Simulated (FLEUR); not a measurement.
# FeClO: which magnetic order is lowest

Does FeClO prefer parallel or opposed moments?

Calculated with FLEUR MaX-R8.1; PBEsol; all-electron FLAPW, Dirac cores, scalar-relativistic bands.

## Step 1: Set-up

It takes space group Pmmn (No. 59, orthorhombic). The conventional cell has a = 3.302 Å, b = 3.780 Å, c = 7.917 Å, α = 90.00°, β = 90.00°, γ = 90.00°. Fe has 4 O at 1.96 to 2.10 Å and 2 Cl at 2.37 Å nearest. Cl has 2 Fe at 2.37 Å nearest. O has 4 Fe at 1.96 to 2.10 Å nearest. Farther neighbours and most contacts between anions are not listed.

Structure file:

```cif
data_structure
_symmetry_space_group_name_H-M 'Pmmn:1'
_symmetry_Int_Tables_number 59
_cell_length_a 3.3020
_cell_length_b 3.7800
_cell_length_c 7.9170
_cell_angle_alpha 90.000
_cell_angle_beta 90.000
_cell_angle_gamma 90.000
_cell_volume 98.82
loop_
_atom_site_label
_atom_site_type_symbol
_atom_site_symmetry_multiplicity
_atom_site_Wyckoff_symbol
_atom_site_fract_x
_atom_site_fract_y
_atom_site_fract_z
_atom_site_occupancy
Fe1 Fe 2 b 0.50000 0.00000 0.11568 1
Cl1 Cl 2 a 0.00000 0.00000 0.33003 1
O1 O 2 a 0.00000 0.00000 0.95168 1
```

## Step 2: Order 1, typed as ferro ++

The parallel start comes first: it shows whether parallel moments hold.

inpgen writes inp.xml from crystal.txt; cutoffs, mixing, functional, smearing and local orbitals are then set in the file. The k list default-1 (kpts.xml, not shown) is a Γ-centred 6×6×6 mesh; where the ranks do not divide the number of points, some are split in two of half the weight.

The input, inp.xml:

```
<?xml version="1.0" encoding="UTF-8" standalone="no"?>
<fleurInput fleurInputVersion="0.39">
   <comment>
      FeClO
   </comment>
   <calculationSetup>
      <cutoffs Kmax="4.4" Gmax="13.2" GmaxXC="13.2" numbands="0"/>
      <scfLoop itmax="130" minDistance="0.00002" maxIterBroyd="15" imix="Anderson" alpha="0.05" precondParam="0.0" spinf="2.0" sdNocoIR="T"/>
      <coreElectrons ctail="T" frcor="F" kcrel="0" coretail_lmax="0"/>
      <xcFunctional name="PBEs" relativisticCorrections="F"/>
      <magnetism jspins="2"/>
      <soc l_soc="F" theta="0.0" phi="0.0" spav="F"/>
      <expertModes spex="0" secvar="F"/>
      <geometryOptimization l_f="F" forcealpha="1.0" forcemix="BFGS" epsdisp="0.00001" epsforce="0.00001"/>
      <ldaU l_linMix="F" mixParam="0.05" spinf="1.0"/>
   </calculationSetup>
   <cell>
      <bzIntegration valenceElectrons="58.0" mode="hist" fermiSmearingEnergy="0.00293995">
         <kPointListSelection listName="default-1"/>
         <xi:include xmlns:xi="http://www.w3.org/2001/XInclude" href="kpts.xml"> </xi:include>
      </bzIntegration>
      <xi:include xmlns:xi="http://www.w3.org/2001/XInclude" href="sym.xml"> </xi:include>
      <bulkLattice scale="1.0">
         <bravaisMatrix>
            <row-1>    6.2398756634292001     0.0000000000000000     0.0000000000000000</row-1>
            <row-2>    0.0000000000000000     7.1431647509879994     0.0000000000000000</row-2>
            <row-3>    0.0000000000000000     0.0000000000000000    14.9609617284581979</row-3>
         </bravaisMatrix>
      </bulkLattice>
   </cell>
   <atomSpecies>
      <species name="Iron (Fe) 4.001" element="Fe" atomicNumber="26">
         <mtSphere radius="2.31" gridPoints="763" logIncrement="0.016"/>
         <atomicCutoffs lmax="8" lnonsphr="6"/>
         <electronConfig flipSpins="F">
            <coreConfig>(1s1/2) (2s1/2) (2p1/2) (2p3/2)</coreConfig>
            <valenceConfig>(3s1/2) (3p1/2) (3p3/2) (4s1/2) (3d3/2) (3d5/2)</valenceConfig>
            <stateOccupation state="(3d3/2)" spinUp="2.0" spinDown="0.4"/>
            <stateOccupation state="(3d5/2)" spinUp="3.0" spinDown="0.6"/>
         </electronConfig>
         <energyParameters s="4" p="4" d="3" f="4"/>
         <lo type="SCLO" l="0" n="3" eDeriv="0"/>
         <lo type="SCLO" l="1" n="3" eDeriv="0"/>
      </species>
      <species name="Chlorine (Cl)" element="Cl" atomicNumber="17">
         <mtSphere radius="2.05" gridPoints="677" logIncrement="0.017"/>
         <atomicCutoffs lmax="8" lnonsphr="6"/>
         <electronConfig flipSpins="F">
            <coreConfig>(1s1/2) (2s1/2) (2p1/2) (2p3/2)</coreConfig>
            <valenceConfig>(3s1/2) (3p1/2) (3p3/2)</valenceConfig>
            <stateOccupation state="(3p1/2)" spinUp="0.833333" spinDown="0.833333"/>
            <stateOccupation state="(3p3/2)" spinUp="1.666667" spinDown="1.666667"/>
         </electronConfig>
         <energyParameters s="3" p="3" d="3" f="4"/>
      </species>
      <species name="Oxygen (O)" element="O" atomicNumber="8">
         <mtSphere radius="1.31" gridPoints="433" logIncrement="0.024"/>
         <atomicCutoffs lmax="6" lnonsphr="4"/>
         <electronConfig flipSpins="F">
            <coreConfig>(1s1/2)</coreConfig>
            <valenceConfig>(2s1/2) (2p1/2) (2p3/2)</valenceConfig>
            <stateOccupation state="(2p1/2)" spinUp="0.666667" spinDown="0.666667"/>
            <stateOccupation state="(2p3/2)" spinUp="1.333333" spinDown="1.333333"/>
         </electronConfig>
         <energyParameters s="2" p="2" d="3" f="4"/>
      </species>
   </atomSpecies>
   <atomGroups>
      <atomGroup species="Iron (Fe) 4.001">
         <relPos label="                   1">1.000/4.000 -1.000/4.000 .1156800000</relPos>
         <relPos label="                   2">-1.000/4.000 1.000/4.000 -.1156800000</relPos>
         <force calculate="T" relaxXYZ="TTT"/>
      </atomGroup>
      <atomGroup species="Chlorine (Cl)">
         <relPos label="                   3">-1.000/4.000 -1.000/4.000 .3300300000</relPos>
         <relPos label="                   4">1.000/4.000 1.000/4.000 -.3300300000</relPos>
         <force calculate="T" relaxXYZ="TTT"/>
      </atomGroup>
      <atomGroup species="Oxygen (O)">
         <relPos label="                   5">-1.000/4.000 -1.000/4.000 -.0483200000</relPos>
         <relPos label="                   6">1.000/4.000 1.000/4.000 .0483200000</relPos>
         <force calculate="T" relaxXYZ="TTT"/>
      </atomGroup>
   </atomGroups>
   <output dos="F" band="F" slice="F">
      <bandDOS minEnergy="-.5*Htr" maxEnergy="0.5*Htr" sigma="0.015" storeEVData="T"/>
      <plotting iplot="0" polar="F">
         <plot TwoD="T" vec1="  1.0  0.0  0.0" vec2="  0.0  1.0  0.0" vec3="  0.0  0.0  1.0" zero="  0.0  0.0  0.0" file="plot"/>
      </plotting>
      <moessbauerParams electricFieldGradient="F" isomerShift="F" coreHyperfine="F" valenceHyperfine="F"/>
   </output>
</fleurInput>
```

The input, crystal.txt:

```
FeClO
&input film=F cartesian=F /
3.30200000000  0.00000000000  0.00000000000
0.00000000000  3.78000000000  0.00000000000
0.00000000000  0.00000000000  7.91700000000
1.8897261246
1.0 1.0 1.0

6
26 0.50000000000  0.00000000000  0.11568000000 : 4.001
26 0.00000000000  0.50000000000  0.88432000000 : 4.001
17 0.00000000000  0.00000000000  0.33003000000
17 0.50000000000  0.50000000000  0.66997000000
8 0.00000000000  0.00000000000  0.95168000000
8 0.50000000000  0.50000000000  0.04832000000

&kpt div1=6 div2=6 div3=6 gamma=T /
```

Run with:

```
$ OMP_NUM_THREADS=1 inpgen -f crystal.txt > inpgen.log  # inp.xml is then edited as shown
$ OMP_NUM_THREADS=1 mpirun -n 4 fleur_MPI > fleur.log
```

Output:

```text
Welcome to FLEUR        (www.flapw.de)
      MaX-Release 8.1          (www.max-centre.eu)

 ========== k-point set info ==========
 Selected k-point list: default-1
 k-point list type: mesh
 6 x 6 x 6
 Number of k points: 64

 ------------Calculation Setup---------------------------
 Number of MPI-tasks      :            4
 Number of PE/node        :            4
 Number of OMP-threads    :            1
 k-points in parallel     :            4
 pe's per k-point         :            1
 No of k-point loops      :           16
 Eigenvalue solver        :       lapack
 Number of basis functions:         1016
 Approximate size of matrices (H+S) per k-point:         0.015 GB
 --------------------------------------------------------
 Iteration:     1   Distance:      20.21348265 me/bohr^3
 Iteration:     2   Distance:      16.55555910 me/bohr^3
 Iteration:     3   Distance:      11.97137721 me/bohr^3
 Iteration:     4   Distance:       7.58003906 me/bohr^3
 Iteration:     5   Distance:       6.28392645 me/bohr^3
 Iteration:     6   Distance:       3.28003028 me/bohr^3
 Iteration:     7   Distance:       3.39280428 me/bohr^3
 Iteration:     8   Distance:       2.57169958 me/bohr^3
 Iteration:     9   Distance:       1.13103077 me/bohr^3
 Iteration:    10   Distance:       0.90997781 me/bohr^3
[... 11 iterations left out ...]
 Iteration:    22   Distance:       0.00252904 me/bohr^3
 Iteration:    23   Distance:       0.00247112 me/bohr^3
 Iteration:    24   Distance:       0.00046879 me/bohr^3
 Iteration:    25   Distance:       0.00042944 me/bohr^3
 Iteration:    26   Distance:       0.00019532 me/bohr^3
 Iteration:    27   Distance:       0.00005880 me/bohr^3
 Iteration:    28   Distance:       0.00003227 me/bohr^3
 Iteration:    29   Distance:       0.00002580 me/bohr^3
 Iteration:    30   Distance:       0.00002175 me/bohr^3
 Iteration:    31   Distance:       0.00001152 me/bohr^3

 ********************************************************************
 Run finished successfully
 Stop message:
   all done
 ********************************************************************

--- out.xml (last complete iteration) ---
<iteration numberForCurrentRun="   31" overallNumber="   31">
         [... left out ...]
         <bandgap value="0.0038861133" units="eV"/>
         <sumValenceSingleParticleEnergies value="-38.1345423077" units="Htr"/>
         <FermiEnergy value="0.1397990060" units="Htr"/>
         <valenceDensity>
            <mtCharges spin="1">
               <mtCharge atomType="1" total="9.1683776" s="1.1653164" p="3.2029796" d="4.7471606" f="0.0384403"/>
               <mtCharge atomType="2" total="2.7146126" s="0.8144608" p="1.8824114" d="0.0151522" f="0.0019719"/>
               <mtCharge atomType="3" total="2.1837206" s="0.6629742" p="1.5171834" d="0.0031257" f="0.0003776"/>
            </mtCharges>
            <mtCharges spin="2">
               <mtCharge atomType="1" total="5.4326383" s="1.1394840" p="3.1706252" d="1.0749728" f="0.0347438"/>
               <mtCharge atomType="2" total="2.4832478" s="0.8074940" p="1.6635806" d="0.0109090" f="0.0010059"/>
               <mtCharge atomType="3" total="1.9243558" s="0.6380224" p="1.2846409" d="0.0015173" f="0.0001543"/>
            </mtCharges>
            <spinDependentCharge spin="1" total="33.4308339" interstitial="5.2974123" mtSpheres="28.1334216"/>
            <spinDependentCharge spin="2" total="24.5691661" interstitial="4.8886823" mtSpheres="19.6804838"/>
            <totalCharge value="58.0000000000"/>
         </valenceDensity>
         [... left out ...]
         <allElectronCharges>
            <spinDependentCharge spin="1" total="55.4308339" interstitial="5.2974628" mtSpheres="50.1333712"/>
            <spinDependentCharge spin="2" total="46.5691661" interstitial="4.8887324" mtSpheres="41.6804337"/>
            <totalCharge value="101.9999999889"/>
         </allElectronCharges>
         <magneticMomentsInMTSpheres units="muBohr">
            <globalMagMoment atomType="1" vec="0.00000   0.00000   3.73574"/>
            <localMagMoment atomType="1" vec="0.00000   0.00000   3.73574"/>
            <globalMagMoment atomType="2" vec="0.00000   0.00000   0.23136"/>
            <localMagMoment atomType="2" vec="0.00000   0.00000   0.23136"/>
            <globalMagMoment atomType="3" vec="0.00000   0.00000   0.25936"/>
            <localMagMoment atomType="3" vec="0.00000   0.00000   0.25936"/>
         </magneticMomentsInMTSpheres>
         <moessbauerParams unitsHFF="kG" unitsIS="e/bohr^3" unitsEFG="Htr/bohr^2">
         </moessbauerParams>
         <totalEnergy value="    -3614.9522650014" units="Htr">
            <sumOfEigenvalues value="    -2077.9088354771">
               <coreElectrons value="-2039.7742931694"/>
               <valenceElectrons value="-38.1345423077"/>
            </sumOfEigenvalues>
            <densityCoulombPotentialIntegral value="-5494.5274506404"/>
            <densityEffectivePotentialIntegral value="-5731.1675699759"/>
            <chargeDenXCDenIntegral value="-180.9477342803"/>
            <FockExchangeEnergyValence value="0.0000000000"/>
            <FockExchangeEnergyCore value="0.0000000000"/>
            <atomTypeDependentContributions atomType="1">
               <electronNucleiInteractionDifferentMTs value="3033.9712662638"/>
               <MadelungTerm value="-18.6288649404"/>
            </atomTypeDependentContributions>
            <atomTypeDependentContributions atomType="2">
               <electronNucleiInteractionDifferentMTs value="1089.0295243891"/>
               <MadelungTerm value="-17.4622598789"/>
            </atomTypeDependentContributions>
            <atomTypeDependentContributions atomType="3">
               <electronNucleiInteractionDifferentMTs value="169.9145293564"/>
               <MadelungTerm value="-10.9930950712"/>
            </atomTypeDependentContributions>
            <tkbTimesEntropy value="0.0045283001"/>
            <freeEnergy value="-3614.9567933015"/>
            <extrapolationTo0K value="-3614.9545291514"/>
         </totalEnergy>
         <densityConvergence units="me/bohr^3">
            <chargeDensity spin="1" distance="0.0000078862"/>
            <chargeDensity spin="2" distance="0.0000060041"/>
            <overallChargeDensity distance="0.0000079816"/>
            <spinDensity distance="0.0000115228"/>
         </densityConvergence>
      </iteration>
```

The job ended after 3.8 min (4 MPI ranks of Intel Xeon 6975P-C (Granite Rapids), shared host; peak memory 0.5 GiB).

Spin moment in the muffin-tin sphere by atom:

```tsv
atom	spin moment in the muffin-tin sphere (μB)
Fe1	3.74
Fe2	3.74
Cl3	0.23
Cl4	0.23
O5	0.26
O6	0.26
```

Numbers from this step:

| Quantity | Value |
| --- | --- |
| free energy | -98367.9856 eV |
| program's band gap on this mesh (in a metal only a level spacing) | 0.003886 eV |
| magnetization | 8.862 μB |
| final state | ferromagnetic |

After 31 cycles the largest moment stands at 3.74 μB.

(Part 1 of 2 ends here.)

[Logs and program files are shortened in this print: banners, set-up blocks, solver, clock and traceback lines can be left out without a mark of their own.]

[Logs are printed without paths, hosts, clocks, repeated set-up lines and the standing remarks that a program may print on its own settings, such as how far it seeks lower states.]

[Hosts, paths, dates, database ids (printed as entryN), source tags and the programs' standing remarks are cut or masked in the printed files.]

[Where a cell is said to come from a database of computed structures, the database is the Materials Project.]
